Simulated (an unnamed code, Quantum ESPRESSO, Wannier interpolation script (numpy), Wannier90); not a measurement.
# Turning the moments of free-standing square Ni monolayer, spacing 2.976 A

Aim: see how the Hall vector of free-standing square Ni monolayer, spacing 2.976 A follows the direction of the moments.

Calculated with the unnamed code; PBE, plane waves, spinors with spin–orbit coupling; Wannier interpolation.

Most raw output is cut from this account.

### 1. Set-up

The cell holds 1 atom: 1 Ni. Cell: a = 2.976 Å, b = 2.976 Å, c = 14.000 Å, α = 90.0°, β = 90.0°, γ = 90.0°. model lattice. Vacuum lies along c.

 

### 2. SCF on spinors, the unnamed code

Without spin–orbit coupling the anomalous Hall conductivity of a collinear magnet vanishes, so the run uses two-component states. It also sets the energy scale for the windows of the Wannier step. With the coupling on, the direction of the moments lowers the symmetry and decides which components may be finite. A path through the zone is solved too, as a test for the model.

Starting order: parallel moments, majority spin along (0.00, 0.00, 1.00).

input.yaml reads:

```yaml
crystal:
  lattice:
    - [2.976, 0.0, 0.0]
    - [0.0, 2.976, 0.0]
    - [0.0, 0.0, 14.0]
  atoms:
    - { symbol: Ni, position: [0.0, 0.0, 0.5], spin: 1.0, spin_axis: [0.0, 0.0, 1.0] }
kpoints:
  mp_grid: { grid: [7, 7, 1] }
  band_path:
    path: [[0.0, 0.0, 0.0], [0.0, 0.5, 0.0], [0.5, 0.5, 0.0], [0.0, 0.0, 0.0]]
    npoints: 15
scf:
  occupations: { method: fermi_dirac, width: 0.05 }
  n_extra_bands: 10
  max_iter: 120
hamiltonian:
  xc: pbe
  pseudopotentials: { kind: nc_fr }
magnetization:
  noncollinear: true
  spin_orbit: true
basis:
  ecutwfc: 1070.0
output:
  write_bands: true
  eigenvalues: true
checkpoint:
  write: ck
```

Started as:

```sh
$ dft run input.yaml --threads 2 --pin off --max-ram 6144MiB --backend cpu --events-out ev --progress --plain --runs-dir out
```

The job ended after 48 s (2 threads of Arm Neoverse V2, shared host; peak memory 0.95 GiB).

This step gave:

```yaml
fermi_energy: -2.687 eV
magnetization: 0.9672 μB
```

The run ends ferromagnetic, in the typed pattern.

The cutoff lies under the one recommended for these potentials, to save time; total energies need not be converged at it.

### 3. Wannier functions

Hall sums need up to millions of k-points, far too many to solve directly. Wannier functions carry the Hamiltonian from a coarse mesh to any point. States in the frozen window are kept exactly on the mesh, and the wide outer window gives the s and p orbitals states to project on.

Trial orbitals: Ni 4s, Ni 4p and Ni 3d (18 spinor functions). The windows are counted from the Fermi energy of the run before: outer to 38.0 eV above it, frozen to 3.0 eV.

input.yaml, the sections that differ from step 2:

```yaml
kpoints:
  mp_grid: { grid: [7, 7, 1] }
checkpoint:
  read: ck
  post_process_only: true
output:
  wannier:
    kmesh: [5, 5, 1]
    projections:
      - { species: Ni, l: s, shell: 4 }
      - { species: Ni, l: p, shell: 4 }
      - { species: Ni, l: d, shell: 3 }
    seedname: w
    disentanglement:
      window: [-6.1, 35.31]
      frozen_window: [-6.1, 0.31]
      conv_tol: 1.0e-07
      mix: 1.0
    minimise: true
    conv_tol: 1.0e-05
    max_iter: 1500
    write_tb: true
    ahc: { kmesh: [15, 15, 1], sigma_tolerance_s_per_cm: 50.0 }
# crystal, scf, hamiltonian, magnetization, basis: as in step 2
```

The job ended after 5.8 min (2 threads; peak memory 2.3 GiB; 11 min of CPU time).

Numbers from this step:

```yaml
gauge_invariant_spread: 13.43 Å²
total_spread: 17.24 Å²
line_searches_of_the_spread: 51
subspace_iterations: 39
mean_miss_of_frozen_states_between_mesh_points: 0.02494 eV
```

The run warns that some states missed the solver's threshold; the test on the path below shows whether that reached the model.

### 4. Berry-phase sums

Now the model is summed over the zone. Several meshes show the convergence; the finer ones use the symmetry of the state to skip equivalent points.

A script picks the subspace from the projections, lowers the spread by a short descent, and takes spin and orbital operators from the orthonormalised projections. Pairs of states closer than 0.02 eV are damped in the spin and orbital sums (the key broadening serves the optics alone). Meshes are rounded to multiples of the Wannier mesh, and the results are averaged over the point group, which imposes its zeros and equalities. The tops of the windows are set anew from the energies on the Wannier mesh. The cell holds 14.0 Å along the normal, vacuum included. Logs give S/cm of that cell; tables and results give the sheet's conductance, and components with a current or field along the normal have no meaning. The axis is that of the majority spin, which the programs print as a positive magnetization.

berry.in reads:

```
seed = w
model = projections
fermi_energy = -2.68696
temperature = 300
threads = 2
electrons = 10
moments = 0.000 -0.000 0.953
meshes = 55 55 1  115 115 1  175 175 1
reduce_mesh = true
outer_window = -6.1 35.07
frozen_window = -6.1 0.31
subspace_iterations = 15
spread_steps = 150
start = atomic
broadening = 0.05
plane = -0.5 -0.5 -0.0  1 0 0  0 1 0
plane_points = 61
node_window = 0.2
node_mesh = 14
tight_binding_limit = true
bands_file = bands.tsv
path = 0 0 0  0 0.5 0  0.5 0.5 0  0 0 0
check_window = 1.5
```

Started as:

```sh
$ python berry.py berry.in
```

The job ended after 7.5 s (2 threads; peak memory 0.29 GiB).

The model follows the run's bands within 1.5 eV of the Fermi energy to 15 meV r.m.s. and 203 meV at worst, inside the 50 and 400 meV that were set as limits.

On the meshes from coarse to fine the Hall conductance at 300 K reads 1.223, 1.220 and 1.219 e²/h. The last step changes it by under 1 %, so at the Fermi energy the sum has settled for this model.

On the meshes from coarse to fine the spin Hall component z:xy at 300 K reads 0.407, 0.409 and 0.409 (hbar/e) e²/h. The last step changes it by under 1 %, so at the Fermi energy the sum has settled for this model.

T = 300 K, mesh [175, 175, 1]. Table of anomalous Hall conductivity, xy by shift of the Fermi energy, zero at the neutral filling:

```
shift of the Fermi energy (eV)  anomalous Hall conductivity, xy (e²/h)
                         -1.50                                    1.53
                         -1.40                                   0.027
                         -1.30                                   -1.45
                         -1.20                                   -1.93
                         -1.10                                   -1.61
                         -1.00                                  -0.371
                         -0.90                                  -0.312
                         -0.80                                  -0.935
                         -0.65                                   -2.02
                         -0.55                                   -1.32
                         -0.45                                  -0.043
                         -0.35                                   0.531
                         -0.25                                   0.559
                         -0.15                                    1.73
                         -0.05                                    1.46
                          0.00                                    1.22
                          0.05                                    1.14
                          0.15                                   0.932
                          0.25                                   0.404
                          0.35                                   0.204
                          0.45                                   0.147
                          0.55                                   0.115
                          0.65                                   0.093
                          0.80                                    0.07
                          0.90                                   0.059
                          1.00                                    0.05
                          1.10                                   0.044
                          1.20                                   0.038
                          1.30                                   0.034
                          1.40                                    0.03
                          1.50                                   0.027
```

T = 300 K, mesh [175, 175, 1]. The spin Hall conductivity, z:xy by shift of the Fermi energy, zero at the neutral filling:

shift of the Fermi energy (eV), spin Hall conductivity, z:xy ((hbar/e) e²/h) and a bar from the least value:
```
    -1.50     -0.885 
    -1.40     -0.464 ########
    -1.35     -0.082 ################
    -1.25      0.450 ##########################
    -1.20      0.612 ##############################
    -1.10      0.525 ############################
    -1.00     -0.073 ################
    -0.95     -0.186 ##############
    -0.85     -0.356 ##########
    -0.75     -0.584 ######
    -0.70     -0.786 ##
    -0.60     -0.792 ##
    -0.55     -0.544 #######
    -0.45     -0.078 ################
    -0.35     -0.019 #################
    -0.30     -0.135 ###############
    -0.20      0.485 ###########################
    -0.10      0.629 ##############################
    -0.05      0.480 ###########################
     0.00      0.409 ##########################
     0.05      0.382 #########################
     0.10      0.325 ########################
     0.20      0.072 ###################
     0.30      0.104 ####################
     0.35      0.107 ####################
     0.45      0.093 ###################
     0.55      0.079 ###################
     0.60      0.073 ###################
     0.70      0.063 ###################
     0.75      0.059 ###################
     0.85      0.052 ###################
     0.95      0.046 ##################
     1.00      0.043 ##################
     1.10      0.039 ##################
     1.20      0.035 ##################
     1.25      0.034 ##################
     1.35      0.031 ##################
     1.40      0.029 ##################
     1.50      0.027 ##################
```

### 5. SCF on spinors, the unnamed code

The moments are set along another axis, and the chain is run anew.

Starting order: parallel moments, majority spin along (1.00, 0.00, 0.00).

input.yaml, the sections that differ from step 3:

```yaml
crystal:
  lattice:
    - [2.976, 0.0, 0.0]
    - [0.0, 2.976, 0.0]
    - [0.0, 0.0, 14.0]
  atoms:
    - { symbol: Ni, position: [0.0, 0.0, 0.5], spin: 1.0, spin_axis: [1.0, 0.0, 0.0] }
kpoints:
  mp_grid: { grid: [7, 7, 1] }
  band_path:
    path: [[0.0, 0.0, 0.0], [0.0, 0.5, 0.0], [0.5, 0.5, 0.0], [0.0, 0.0, 0.0]]
    npoints: 15
output:
  write_bands: true
  eigenvalues: true
checkpoint:
  write: ck
# scf, hamiltonian, magnetization, basis: as in step 3
```

Started as:

```sh
$ dft run input.yaml --threads 2 --pin off --max-ram 6144MiB --backend cpu --events-out ev --progress --plain --runs-dir out
```

Run time: 69 s. Hardware: 2 threads; peak memory 1 GiB.

Numbers from this step:

- Fermi energy: -2.687 eV
- magnetization: 0.9748 μB

The run ends ferromagnetic, in the typed pattern.

### 6. Overlaps and projections

The Wannier step is made anew for this run.

Trial orbitals: Ni 4s, Ni 4p and Ni 3d (18 spinor functions). The windows are counted from the Fermi energy of the run before: outer to 38.0 eV above it, frozen to 3.0 eV.

input.yaml, the sections that differ from step 5:

```yaml
kpoints:
  mp_grid: { grid: [7, 7, 1] }
checkpoint:
  read: ck
  post_process_only: true
output:
  wannier:
    kmesh: [5, 5, 1]
    projections:
      - { species: Ni, l: s, shell: 4 }
      - { species: Ni, l: p, shell: 4 }
      - { species: Ni, l: d, shell: 3 }
    seedname: w
    disentanglement:
      window: [-6.1, 35.31]
      frozen_window: [-6.1, 0.31]
      conv_tol: 1.0e-07
      mix: 1.0
    minimise: true
    conv_tol: 1.0e-05
    max_iter: 1500
    write_tb: true
    ahc: { kmesh: [15, 15, 1], sigma_tolerance_s_per_cm: 10.0 }
# crystal, scf, hamiltonian, magnetization, basis: as in step 5
```

The job ended after 7.1 min (2 threads; peak memory 2.4 GiB).

This step gave:

| Item | Value |
| --- | --- |
| gauge-invariant spread | 14.34 Å² |
| total spread | 19.79 Å² |
| line searches of the spread | 55 |
| subspace iterations | 81 |
| mean miss of frozen states between mesh points | 0.02403 eV |

The run warns that some states missed the solver's threshold; the test on the path below shows whether that reached the model.

### 7. Interpolation on dense meshes

The script again builds its own model from the overlaps and sums it.

Edit berry.in of step 4 so:

```diff
@@ -2,3 +2,3 @@
 model = projections
-fermi_energy = -2.68696
+fermi_energy = -2.68701
 temperature = 300
@@ -6,3 +6,3 @@
 electrons = 10
-moments = 0.000 -0.000 0.953
+moments = 0.959 0.000 -0.000
 meshes = 55 55 1  115 115 1  175 175 1
@@ -14,3 +14,3 @@
 start = atomic
-broadening = 0.05
+broadening = 0.2
 plane = -0.5 -0.5 -0.0  1 0 0  0 1 0
```

Started as:

```sh
$ python berry.py berry.in
```

Wall time 9.5 s (2 threads); peak memory 0.29 GiB.

The model follows the run's bands within 1.5 eV of the Fermi energy to 15 meV r.m.s. and 203 meV at worst, inside the 50 and 400 meV that were set as limits.

The magnetic point group allows no Hall current in the plane, so the Hall and Nernst sums vanish at every filling.

### 8. Side by side

```
                          run  Hall conductance, xy (e²/h)  miss along the path near the Fermi energy, r.m.s. (eV)  core-minutes
spin along (0.00, 0.00, 1.00)                         1.22                                                  0.0154            13
spin along (1.00, 0.00, 0.00)                            0                                                  0.0154            17
```

### 9. Outcome

| Quantity | Value |
| --- | --- |
| Hall conductance, xy, spin along (0.00, 0.00, 1.00) | 1.22 e²/h, in doubt |
| Hall conductance, xy, spin along (1.00, 0.00, 0.00) | 0 e²/h |

What this shows: The sheet's Hall conductance is 1.22 e²/h with the spin along the normal and 0 e²/h with it in the plane, where the symmetry of this direction forbids it at every filling. In doubt for spin along (0.00, 0.00, 1.00): the Hall value (on a common mesh the model from a second program gives 1.76 against 1.22 for one component) and the spin Hall value (on a common mesh the model from a second program gives 0.768 against 0.409 for one component). The free energy is lowest for spin along (1.00, 0.00, 0.00), by 1.2 meV a cell; on these meshes that difference is a rough guide at best. Only the intrinsic part is computed; wherever there are carriers, scattering adds side-jump and skew parts of either sign. The typed magnetic state was kept; it was not shown to be the lowest, and a real sample may order otherwise. The atoms were not relaxed.

[Logs and program files are shortened in this print: banners, set-up blocks, solver, clock and traceback lines can be left out without a mark of their own.]

[Logs are printed without paths, hosts, clocks, repeated set-up lines and the standing remarks that a program may print on its own settings, such as how far it seeks lower states.]

[Hosts, paths, dates, database ids (printed as entryN), source tags and the programs' standing remarks are cut or masked in the printed files.]

[Where a cell is said to come from a database of computed structures, the database is the Materials Project.]

[Lattice constants of own cells that a recipe calls measured were typed without a cited source.]

[This study's Quantum ESPRESSO runs used version 7.5.]
